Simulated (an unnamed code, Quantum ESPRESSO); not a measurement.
Records of electronic-structure calculations.

Evanescent states of LiCl, rock salt type, lattice constant set to 5.047 Å. The structure is cubic, space group Fm-3m (No. 225). Conventional cell: a = 5.047 Å, b = 5.047 Å, c = 5.047 Å, α = 90.00°, β = 90.00°, γ = 90.00°. Li has 6 Cl at 2.52 Å nearest. Cl has 6 Li at 2.52 Å nearest. Farther neighbours and most contacts between anions are not listed. The calculation used plane-wave DFT, LDA, GBRV ultrasoft pseudopotentials (and 2 further levels or steps) in Quantum ESPRESSO 7.5 and the unnamed code, with cutoff 40 Ry, fixed occupations, nbnd 14, SCF threshold 1.00e-9 Ry, gbrv-lda-1.5 potentials, 8×8×6 k-mesh in one of its runs. The gap on the SCF mesh is 6.27 eV and the smallest κ at mid-gap among the four k points, at (1/2, 0) is 0.429 Å⁻¹. The peak of the smallest κ in the stop band at the zone centre is 0.484 Å⁻¹. The peak of the smallest κ in the stop band at (1/2, 0) is 0.430 Å⁻¹. The energy of the peak at the zone centre, over the highest filled level is 2.76 eV. The peak at the zone centre by the unnamed code is 0.484 Å⁻¹. With a gap of 6.27 eV on the mesh, the smallest κ at mid-gap among the four k points, at (1/2, 0) is 0.429 Å⁻¹ (LDA, GBRV ultrasoft). For a barrier with the Fermi level at mid-gap the slowest state found, at (1/2, 0), loses a factor of ten in probability every 2.7 Å or so. The structure was built from a prototype and need not be the compound's stable phase. A semilocal gap is too small, often by a third to a half and by more in narrow-gap crystals, so real barriers decay faster.

```xyz
4
Lattice="3.5688 0.0000 0.0000 0.0000 3.5688 0.0000 0.0000 0.0000 5.0470" Properties=species:S:1:pos:R:3 pbc="T T T"
Li    0.0000    0.0000    0.0000
Cl    1.7844    1.7844    0.0000
Li    1.7844    1.7844    2.5235
Cl    0.0000    0.0000    2.5235
```

Wall times in the study that this comes from, which may hold more runs than are used here (LDA, LiCl, 4 atoms), on shared hosts:

| program | run | k-mesh | cutoff | hardware | wall time |
| --- | --- | --- | --- | --- | --- |
| unnamed code | SCF and transmission | 8×8×6 | 420 eV | 2 threads of Arm Neoverse N1 | 21 s |

Each time is that of one step. Some steps read the files of earlier runs, which need not all be listed here.

[Logs are printed without paths, hosts, clocks, repeated set-up lines and the standing remarks that a program may print on its own settings, such as how far it seeks lower states.]

[Hosts, paths, dates, database ids (printed as entryN), source tags and the programs' standing remarks are cut or masked in the printed files.]

[Maps of the electrostatic potential energy from the unnamed code leave out the sawtooth potential of an applied field or a dipole correction, so their vacuum need not be flat; planar profiles and work functions include it.]
